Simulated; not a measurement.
**Mo(100) / 1 layer NaF / Mo(100) under bias**

Wanted: I(V), the biased transmission and the potential profile of Mo(100) / 1 layer NaF / Mo(100).

Program: an electronic-structure code. Level of theory: plane-wave DFT, PBE+D3(BJ), PAW files; relaxation of a short slab with its lowest layers held; PAW set soft_1, in the first sound run; inputs show where later runs differ. Results are calculated unless marked as measured.

## Step 1: Set-up

The cell holds 10 atoms: 8 Mo, 1 F and 1 Na. Cell: a = 3.147 Å, b = 3.147 Å, c = 30.241 Å, α = 90.0°, β = 90.0°, γ = 90.0°. It derives from NaF and Mo. Vacuum lies along c.

## Step 2: Relaxation of a short slab

The distances at the junction aren't known in advance. A short slab of four layers a side finds them cheaply; its lowest layers are held. D3(BJ) dispersion is added in case the barrier binds weakly; it also acts between the metal's atoms, where it tends to overbind.

File input.yaml:

```yaml
crystal:
  lattice:
    - [3.147, 0.0, 0.0]
    - [0.0, 3.147, 0.0]
    - [0.0, 0.0, 30.241]
  atoms:
    - { symbol: Mo, position: [0.5, 0.5, 0.1984061374] }
    - { symbol: Mo, position: [0.0, 0.0, 0.2504381469] }
    - { symbol: Mo, position: [0.5, 0.5, 0.3024701564] }
    - { symbol: Mo, position: [0.0, 0.0, 0.3545021659] }
    - { symbol: F, position: [0.0, 0.0, 0.4503984657] }
    - { symbol: Na, position: [0.5, 0.5, 0.4503984657] }
    - { symbol: Mo, position: [0.0, 0.0, 0.5462947654] }
    - { symbol: Mo, position: [0.5, 0.5, 0.5983267749] }
    - { symbol: Mo, position: [0.0, 0.0, 0.6503587844] }
    - { symbol: Mo, position: [0.5, 0.5, 0.702390794] }
kpoints:
  mp_grid: { grid: [8, 8, 1] }
hamiltonian:
  xc: pbe
  dispersion: d3bj
  pseudopotentials: { kind: paw, paw: { folder: soft_1 } }
scf:
  occupations: { method: fermi_dirac, width: 0.1 }
relax:
  f_tol: 0.03
  max_steps: 80
  constraints: [{ sites: [0, 1] }]
output:
  write_potential: true
  write_density: true
  volumetric_format: npy
```

The run is started by

```bash
$ dft run input.yaml --threads 4 --pin off --max-ram 15360MiB --backend cpu --events-out ev --progress --plain --runs-dir out
```

Numbers of over 12 decimals in the logs are rounded to 6 here.

What it wrote:

```text
Warning: crystal.symmetry: narrowed to the stabiliser of the relax constraints — unitary ops 16 → 8; lowered at sites 0, 1, 8, 9 (the operations that carried what is held of a site onto what its image site leaves free; the constrained walk keeps no symmetry that its constraints do not admit)
Engine: dft, aarch64-unknown-linux-gnu
Pseudopotentials: kind: paw
Pseudopotential: Mo, paw, valence charge 14, recommended cutoff 420 eV (normal), soft_1/Mo.paw
Pseudopotential: F, paw, valence charge 7, recommended cutoff 420 eV (normal), soft_1/F.paw
Pseudopotential: Na, paw, valence charge 9, recommended cutoff 420 eV (normal), soft_1/Na.paw
Functional definition: PBE
  parameter kappa = 0.804
  parameter beta = 0.066725
  exchange = pbe_x(kappa = kappa, mu = beta*pi^2/3)
  correlation = pbe_c(beta = beta)
Crystal: 10 atoms, lattice volume = 299.495 Å³
Basis set: ecut = 420 eV, 5885 PW (Γ), exchange–correlation on 48×48×432 points (8 copies of the dense FFT grid, shifted against one another)
Bands: 77, of which v1, the nominal top of the filled ones, is band 64 counted from 1 (63 counted from 0)
Symmetry: 8 space group operations
k-points: 15 of 64
Non-local potential: Mo, projectors of the file, l = 0: 3, l = 1: 2, l = 2: 2, l = 3: 1
Non-local potential: F, projectors of the file, l = 0: 2, l = 1: 2, l = 2: 1
Non-local potential: Na, projectors of the file, l = 0: 3, l = 1: 2, l = 2: 1
PAW form: soft (Blöchl's): semilocal exchange-correlation on the pseudo side does not see the compensation charge
PAW one-centre angular grid: Mo, 590 points (default); XC on 64 Gauss nodes
PAW one-centre angular grid: F, 110 points (default); XC on 64 Gauss nodes
PAW one-centre angular grid: Na, 110 points (default); XC on 64 Gauss nodes
Initial density: superposition of atomic densities (neutral atoms: chi_scale 0, normalization atom)
Initial wavefunctions: pseudopotential atomic-orbital guess
Functional: x = pbe(κ = 0.804, μ = 0.219515), c = pbe(β = 0.066725)
SCF iter   1: F=—  HF=-41950.739763 eV  |F-HF|=—  |Δ(HF+E_count)|=         —  Δρ=8.03e-2  dr2=6.55e1  ethr=3.10e-3  ⟨swp⟩=8.1  Hψ=4775  notcnv=0
preconditioner: auto → LDOS  [metal: Δε(μ)=0.022 eV  Ē_g=4.761 eV  σ=0.100 eV  W_gap=0.05  n_scr=74 (ndim 8)  ℏωp=15.8 eV  f_vac=0.379  D(μ)=7.75/eV (n_scr^D=56)  β→1.0]
SCF iter   2: F=—  HF=-41948.194738 eV  |F-HF|=—  |Δ(HF+E_count)|=    2.55e0  Δρ=8.27e-2  dr2=9.13e1  ethr=3.10e-3  ⟨swp⟩=4.3  Hψ=3197  notcnv=0
SCF iter   3: F=—  HF=-41942.105241 eV  |F-HF|=—  |Δ(HF+E_count)|=    6.09e0  Δρ=1.40e-2  dr2=1.87e0  ethr=3.10e-3  ⟨swp⟩=4.0  Hψ=3109  notcnv=0
SCF iter   4: F=—  HF=-41941.993634 eV  |F-HF|=—  |Δ(HF+E_count)|=   1.12e-1  Δρ=3.95e-3  dr2=8.85e-2  ethr=1.46e-3  ⟨swp⟩=2.1  Hψ=1928  notcnv=0
SCF iter   5: F=—  HF=-41941.988277 eV  |F-HF|=—  |Δ(HF+E_count)|=   5.36e-3  Δρ=1.54e-3  dr2=3.37e-2  ethr=6.91e-5  ⟨swp⟩=2.5  Hψ=2138  notcnv=0
SCF iter   6: F=—  HF=-41941.988609 eV  |F-HF|=—  |Δ(HF+E_count)|=   3.32e-4  Δρ=5.12e-4  dr2=2.48e-3  ethr=2.63e-5  ⟨swp⟩=2.0  Hψ=1310  notcnv=0
SCF iter   7: F=—  HF=-41941.988868 eV  |F-HF|=—  |Δ(HF+E_count)|=   2.58e-4  Δρ=1.64e-4  dr2=4.98e-4  ethr=1.94e-6  ⟨swp⟩=2.0  Hψ=1566  notcnv=0
SCF iter   8: F=—  HF=-41941.988900 eV  |F-HF|=—  |Δ(HF+E_count)|=   3.23e-5  Δρ=1.58e-4  dr2=8.90e-5  ethr=3.89e-7  ⟨swp⟩=2.0  Hψ=1583  notcnv=0
SCF iter   9: F=-41941.988892 eV  HF=-41941.988892 eV  |F-HF|=2.75e-7  |Δ(HF+E_count)|=   8.23e-6  Δρ=2.01e-5  dr2=2.05e-6  ethr=1.76e-8  ⟨swp⟩=13.3  Hψ=11435  notcnv=0
SCF 1 converged in 9 iterations: F = -41941.988892 eV  dr2 = 2.05e-6
  greatest PAW one-centre occupation: 0.999 electrons in one spin orbital (limit 2), on the Na atom at site 5 (counted from 0), in its partial waves of l = 0
relax step   1: F+E_penalty+E_count = -41941.98889182 eV  Δ(F+E_penalty+E_count) = +0.000e0 eV  max|allowed force component| = 1.656e0 eV/Å  Δτ_max = 0.0000 Å  (9 SCF iters, dr2 threshold 2.25e-5 eV, accepted)
Initial density: handed on by an earlier stage of this run
Initial wavefunctions: those handed on with the density
iter 1 solved again at ethr=2.29e-3 eV; its pass at ethr=3.10e-3 eV (dr2=2.94e0 eV) is discarded
SCF iter   1: F=—  HF=-41942.503874 eV  |F-HF|=—  |Δ(HF+E_count)|=         —  Δρ=1.42e-2  dr2=3.11e0  ethr=2.29e-3  ⟨swp⟩=1.0  Hψ=4133  notcnv=0
preconditioner: auto → LDOS  [metal: Δε(μ)=0.011 eV  Ē_g=4.033 eV  σ=0.100 eV  W_gap=0.03  n_scr=74 (ndim 8)  ℏωp=15.8 eV  f_vac=0.390  D(μ)=9.34/eV (n_scr^D=74)  β→1.0]
SCF iter   2: F=—  HF=-41942.473559 eV  |F-HF|=—  |Δ(HF+E_count)|=   3.03e-2  Δρ=5.94e-3  dr2=3.05e-1  ethr=2.29e-3  ⟨swp⟩=2.3  Hψ=1505  notcnv=0
SCF iter   3: F=—  HF=-41942.455436 eV  |F-HF|=—  |Δ(HF+E_count)|=   1.81e-2  Δρ=3.04e-3  dr2=6.36e-2  ethr=2.38e-4  ⟨swp⟩=2.1  Hψ=1911  notcnv=0
SCF iter   4: F=—  HF=-41942.450322 eV  |F-HF|=—  |Δ(HF+E_count)|=   5.11e-3  Δρ=4.60e-4  dr2=7.87e-4  ethr=4.97e-5  ⟨swp⟩=2.0  Hψ=1545  notcnv=0
SCF iter   5: F=—  HF=-41942.450440 eV  |F-HF|=—  |Δ(HF+E_count)|=   1.18e-4  Δρ=2.38e-4  dr2=4.77e-4  ethr=6.15e-7  ⟨swp⟩=3.3  Hψ=2190  notcnv=0
SCF iter   6: F=—  HF=-41942.450485 eV  |F-HF|=—  |Δ(HF+E_count)|=   4.49e-5  Δρ=1.47e-4  dr2=1.18e-4  ethr=3.73e-7  ⟨swp⟩=2.0  Hψ=1369  notcnv=0
SCF iter   7: F=-41942.450493 eV  HF=-41942.450496 eV  |F-HF|=2.44e-6  |Δ(HF+E_count)|=   1.09e-5  Δρ=3.44e-5  dr2=7.25e-6  ethr=7.81e-8  ⟨swp⟩=11.5  Hψ=10697  notcnv=0
SCF 2 converged in 7 iterations: F = -41942.450493 eV  dr2 = 7.25e-6
relax step   2: F+E_penalty+E_count = -41942.45049335 eV  Δ(F+E_penalty+E_count) = -4.616e-1 eV  max|allowed force component| = 5.815e-1 eV/Å  Δτ_max = 0.1946 Å  (7 SCF iters, dr2 threshold 1.00e-4 eV, accepted)
SCF iter   1: F=—  HF=-41942.903207 eV  |F-HF|=—  |Δ(HF+E_count)|=         —  Δρ=2.56e-2  dr2=1.66e1  ethr=3.10e-3  ⟨swp⟩=5.3  Hψ=2905  notcnv=0
preconditioner: auto → LDOS  [metal: Δε(μ)=0.047 eV  Ē_g=4.023 eV  σ=0.100 eV  W_gap=0.12  n_scr=74 (ndim 8)  ℏωp=15.8 eV  f_vac=0.395  D(μ)=9.01/eV (n_scr^D=66)  β→1.0]
SCF iter   2: F=—  HF=-41942.680205 eV  |F-HF|=—  |Δ(HF+E_count)|=   2.23e-1  Δρ=1.44e-2  dr2=2.36e0  ethr=3.10e-3  ⟨swp⟩=2.0  Hψ=1559  notcnv=0
SCF iter   3: F=—  HF=-41942.574120 eV  |F-HF|=—  |Δ(HF+E_count)|=   1.06e-1  Δρ=5.26e-3  dr2=2.88e-1  ethr=1.84e-3  ⟨swp⟩=2.8  Hψ=1817  notcnv=0
SCF iter   4: F=—  HF=-41942.558760 eV  |F-HF|=—  |Δ(HF+E_count)|=   1.54e-2  Δρ=7.74e-4  dr2=2.90e-3  ethr=2.25e-4  ⟨swp⟩=2.1  Hψ=1662  notcnv=0
SCF iter   5: F=—  HF=-41942.558547 eV  |F-HF|=—  |Δ(HF+E_count)|=   2.12e-4  Δρ=3.53e-4  dr2=8.34e-4  ethr=2.26e-6  ⟨swp⟩=3.0  Hψ=2218  notcnv=0
SCF iter   6: F=—  HF=-41942.558562 eV  |F-HF|=—  |Δ(HF+E_count)|=   1.46e-5  Δρ=1.03e-4  dr2=8.30e-5  ethr=6.51e-7  ⟨swp⟩=2.0  Hψ=1562  notcnv=0
SCF iter   7: F=-41942.558575 eV  HF=-41942.558576 eV  |F-HF|=1.75e-6  |Δ(HF+E_count)|=   1.44e-5  Δρ=4.21e-5  dr2=8.00e-6  ethr=1.65e-8  ⟨swp⟩=13.3  Hψ=11740  notcnv=0
SCF 3 converged in 7 iterations: F = -41942.558575 eV  dr2 = 8.00e-6
relax step   3: F+E_penalty+E_count = -41942.55857466 eV  Δ(F+E_penalty+E_count) = -1.081e-1 eV  max|allowed force component| = 2.425e-1 eV/Å  Δτ_max = 0.1948 Å  (7 SCF iters, dr2 threshold 2.11e-5 eV, accepted)
[... from here on, the SCF cycles and remarks between the steps are left out ...]
relax step   4: F+E_penalty+E_count = -41942.66803625 eV  Δ(F+E_penalty+E_count) = -1.095e-1 eV  max|allowed force component| = 3.548e-1 eV/Å  Δτ_max = 0.1950 Å  (8 SCF iters, dr2 threshold 7.25e-6 eV, accepted)
relax step   5: F+E_penalty+E_count = -41942.79107271 eV  Δ(F+E_penalty+E_count) = -1.230e-1 eV  max|allowed force component| = 4.620e-1 eV/Å  Δτ_max = 0.1952 Å  (7 SCF iters, dr2 threshold 2.19e-5 eV, accepted)
relax step   6: F+E_penalty+E_count = -41942.88869133 eV  Δ(F+E_penalty+E_count) = -9.762e-2 eV  max|allowed force component| = 3.089e-1 eV/Å  Δτ_max = 0.1946 Å  (6 SCF iters, dr2 threshold 1.00e-4 eV, accepted)
relax step   7: F+E_penalty+E_count = -41942.92510292 eV  Δ(F+E_penalty+E_count) = -3.641e-2 eV  max|allowed force component| = 1.057e-1 eV/Å  Δτ_max = 0.1971 Å  (5 SCF iters, dr2 threshold 4.27e-5 eV, accepted)
relax step   8: F+E_penalty+E_count = -41942.93697495 eV  Δ(F+E_penalty+E_count) = -1.187e-2 eV  max|allowed force component| = 6.450e-2 eV/Å  Δτ_max = 0.1444 Å  (8 SCF iters, dr2 threshold 1.31e-6 eV, accepted)
relax step   9: F+E_penalty+E_count = -41942.94164295 eV  Δ(F+E_penalty+E_count) = -4.668e-3 eV  max|allowed force component| = 8.867e-2 eV/Å  Δτ_max = 0.0941 Å  (9 SCF iters, accepted)
relax step  10: F+E_penalty+E_count = -41942.95713707 eV  Δ(F+E_penalty+E_count) = -1.549e-2 eV  max|allowed force component| = 1.373e-1 eV/Å  Δτ_max = 0.1917 Å  (8 SCF iters, dr2 threshold 2.93e-6 eV, accepted)
relax step  11: F+E_penalty+E_count = -41942.98601320 eV  Δ(F+E_penalty+E_count) = -2.888e-2 eV  max|allowed force component| = 1.880e-1 eV/Å  Δτ_max = 0.1973 Å  (7 SCF iters, dr2 threshold 1.88e-5 eV, accepted)
relax step  12: F+E_penalty+E_count = -41943.01423906 eV  Δ(F+E_penalty+E_count) = -2.823e-2 eV  max|allowed force component| = 1.058e-1 eV/Å  Δτ_max = 0.1913 Å  (7 SCF iters, dr2 threshold 3.53e-5 eV, accepted)
relax step  13: F+E_penalty+E_count = -41943.01440119 eV  Δ(F+E_penalty+E_count) = -1.621e-4 eV  max|allowed force component| = 9.563e-2 eV/Å  Δτ_max = 0.1279 Å  (8 SCF iters, dr2 threshold 3.55e-6 eV, accepted)
relax step  14: F+E_penalty+E_count = -41943.01645206 eV  Δ(F+E_penalty+E_count) = -2.051e-3 eV  max|allowed force component| = 1.223e-1 eV/Å  Δτ_max = 0.0729 Å  (7 SCF iters, dr2 threshold 2.90e-6 eV, accepted)
relax step  15: F+E_penalty+E_count = -41943.01803037 eV  Δ(F+E_penalty+E_count) = -1.578e-3 eV  max|allowed force component| = 7.118e-3 eV/Å  Δτ_max = 0.0118 Å  (5 SCF iters, dr2 threshold 1.22e-5 eV, accepted)
iter 1 solved again at ethr=1.79e-9 eV; its pass at ethr=3.10e-3 eV (dr2=2.30e-6 eV) is discarded
SCF iter   1: F=—  HF=-41943.018005 eV  |F-HF|=—  |Δ(HF+E_count)|=         —  Δρ=1.75e-5  dr2=2.30e-6  ethr=1.79e-9  ⟨swp⟩=1.3  Hψ=2796  notcnv=0
preconditioner: auto → LDOS  [metal: Δε(μ)=0.023 eV  Ē_g=4.335 eV  σ=0.100 eV  W_gap=0.06  n_scr=74 (ndim 8)  ℏωp=15.8 eV  f_vac=0.434  D(μ)=9.29/eV (n_scr^D=74)  β→1.0]
SCF iter   2: F=—  HF=-41943.018032 eV  |F-HF|=—  |Δ(HF+E_count)|=   2.66e-5  Δρ=1.83e-5  dr2=2.82e-6  ethr=1.79e-9  ⟨swp⟩=2.0  Hψ=2098  notcnv=0
SCF iter   3: F=—  HF=-41943.018032 eV  |F-HF|=—  |Δ(HF+E_count)|=   1.20e-7  Δρ=4.88e-6  dr2=1.42e-7  ethr=1.79e-9  ⟨swp⟩=2.0  Hψ=1494  notcnv=0
SCF iter   4: F=-41943.018032 eV  HF=-41943.018032 eV  |F-HF|=2.60e-8  |Δ(HF+E_count)|=   3.20e-8  Δρ=2.52e-6  dr2=3.51e-8  ethr=7.81e-11  ⟨swp⟩=10.1  Hψ=8146  notcnv=0
SCF 16 converged in 4 iterations: F = -41943.018032 eV  dr2 = 3.51e-8
relax step  16: F+E_penalty+E_count = -41943.01803169 eV  Δ(F+E_penalty+E_count) = -1.328e-6 eV  max|allowed force component| = 7.534e-3 eV/Å  Δτ_max = 0.0000 Å  (4 SCF iters, accepted)
NSCF: frozen V_eff on 15 k-points
the band table was solved once a step of the walk had ended and its energy, with any forces and stress, was formed, with the checks that follow a solve (4863 applications of the Hamiltonian). They found nothing against the state; the energy, forces and stress were not computed again (output.eigenvalues in the input reference)
WARN: The output density's exchange-correlation potential varies sharply where the density is thin. Do not read a vacuum level from v_tot or v_xc, or from such a field of the output density. On a cell that repeats whose density bears no net charge and no dipole along the vacuum's axis use v_es (v_loc + v_h of the components); under efield.dipole_correction with no amplitude use v_es + v_field, which holds any externa [...]
SCF converged after 4 iterations
Free energy (F): -41943.018032 eV
Harris-Foulkes:  -41943.018032 eV  (|F-HF|=2.60e-8)
Internal energy: -41942.701078 eV  (E = F + TS)
E sigma→0 (E₀):  -41942.859555 eV
Entropy (-TS):   -0.316953 eV (-31.695 meV/atom)
Fermi energy:    7.361124 eV
--- Per-component energies (eV) ---
  E_band       = -2143.932322
  E_kinetic    = 3688.488532
  E_local      = -180005.482950  (includes V_loc(G=0)·N_el)
  E_nonlocal   = 1563.246368
  E_hartree    = 87980.615928
  E_xc         = -1518.683775
  E_vxc        = -1896.931889  (∫ρ·V_xc dr)
  E_paw        = -26196.345747  (= ΣΔE_a)
  E_vpaw       = -1454.476211  (= ΣTr[D̂ρ^β])
  E_aug_tail   = 0.001012  (compensation charges beyond the density's cutoff)
  E_ewald      = 72550.178166
  E_disp       = -4.718612  (pairwise vdW)
  E_smearing   = -0.316953  (= −TS)
  E_closure    = 0.000000  (closes the sum)
  Σ components = -41943.018032   (vs F -41943.018032, Δ=0.00e0)
--- Forces (eV/Å), atoms counted from 1 ---
  atom   1  Mo     0.00000000    -0.00000000     1.72908160
  atom   2  Mo    -0.00000000     0.00000000    -1.72928489
  atom   3  Mo    -0.00000000    -0.00000000    -0.00648075
  atom   4  Mo     0.00000000     0.00000000     0.00753409
  atom   5  F     -0.00000000    -0.00000000    -0.00271796
  atom   6  Na     0.00000000     0.00000000     0.00165938
  atom   7  Mo    -0.00000000    -0.00000000    -0.00648809
  atom   8  Mo     0.00000000     0.00000000     0.00704722
  atom   9  Mo    -0.00000000    -0.00000000    -0.00169490
  atom  10  Mo     0.00000000     0.00000000     0.00139188
  max |Σ_I F_I| component: 4.76e-5 eV/Å
--- Band table (eV; the first three rows and the last of 15) ---
  k-point 0: bands = [... 60 lower, 7.0368, 7.0818, 7.1168, 7.1168, 7.2786, 7.3153, 7.3751, 7.8648, ... 9 higher]
  k-point 1: bands = [... 60 lower, 7.0739, 7.0794, 7.1781, 7.2004, 7.2257, 7.4787, 7.4814, 7.7085, ... 9 higher]
  k-point 2: bands = [... 60 lower, 6.6618, 6.9548, 6.9958, 7.0333, 7.1776, 7.1797, 8.1007, 8.2241, ... 9 higher]
  k-point 14: bands = [... 60 lower, 8.7216, 8.7216, 8.9618, 8.9618, 8.9630, 9.0656, 9.1547, 9.4152, ... 9 higher]
--- Relaxed structure (16 steps of the walk, 16 accepted, 0 SCFs on fresh bases) ---
  F+E_penalty+E_count = -41943.01803169 eV   max|allowed force component| = 7.534e-3 eV/Å
  atoms:
    - { symbol: Mo, position: [0.5, 0.5, 0.198406] }
    - { symbol: Mo, position: [0.0, 0.0, 0.25043814692] }
    - { symbol: Mo, position: [0.5, 0.5, 0.304093] }
    - { symbol: Mo, position: [-9.049217650777727e-18, 0.0, 0.349655] }
    - { symbol: F, position: [-4.286923301939754e-17, 0, 0.427437] }
    - { symbol: Na, position: [0.5, 0.5, 0.427611] }
    - { symbol: Mo, position: [-7.626424901799523e-17, 0, 0.505447] }
    - { symbol: Mo, position: [0.5, 0.5, 0.549939] }
    - { symbol: Mo, position: [-8.188332432067033e-17, 0, 0.606501] }
    - { symbol: Mo, position: [0.5, 0.5, 0.651097] }
```

Wall time 2.6 min (4 threads of Arm Neoverse V1, shared host); peak memory 0.91 GiB.

This run has no spin polarisation, although Mo can carry a moment.

The steps of the relaxation:

| step | energy less that of the first step (eV) | largest force component (eV/Å) |
| --- | --- | --- |
| 1 | 0.0000 | 1.6561 |
| 2 | -0.4616 | 0.5815 |
| 3 | -0.5697 | 0.2425 |
| 4 | -0.6791 | 0.3548 |
| 5 | -0.8022 | 0.4620 |
| 6 | -0.8998 | 0.3089 |
| 7 | -0.9362 | 0.1057 |
| 8 | -0.9481 | 0.0645 |
| 9 | -0.9528 | 0.0887 |
| 10 | -0.9682 | 0.1373 |
| 11 | -0.9971 | 0.1880 |
| 12 | -1.0253 | 0.1058 |
| 13 | -1.0255 | 0.0956 |
| 14 | -1.0276 | 0.1223 |
| 15 | -1.0291 | 0.0071 |
| 16 | -1.0291 | 0.0075 |

The atoms that moved most (Å):

| atom | dx | dy | dz | length |
| --- | --- | --- | --- | --- |
| Mo10 | 0.000 | 0.000 | -1.551 | 1.551 |
| Mo8 | 0.000 | 0.000 | -1.463 | 1.463 |
| Mo9 | 0.000 | 0.000 | -1.326 | 1.326 |
| Mo7 | 0.000 | 0.000 | -1.235 | 1.235 |
| F5 | 0.000 | 0.000 | -0.694 | 0.694 |
| Na6 | 0.000 | 0.000 | -0.689 | 0.689 |
| Mo4 | 0.000 | 0.000 | -0.147 | 0.147 |
| Mo3 | 0.000 | 0.000 | 0.049 | 0.049 |

This step gave:

* free energy: -41943.0180 eV
* energy at zero smearing: -41942.8596 eV
* Fermi energy: 7.361 eV

One spacing between layers goes from 2.90 Å at the start to 2.35 Å. The largest force component on a free atom ends at 0.0075 eV/Å, under the tolerance of 0.03, after 16 steps.

(Part 1 of 2 ends here.)

[Logs are printed without paths, hosts, clocks, repeated set-up lines and the standing remarks that a program may print on its own settings, such as how far it seeks lower states.]

[Hosts, paths, dates, database ids (printed as entryN), source tags and the programs' standing remarks are cut or masked in the printed files.]
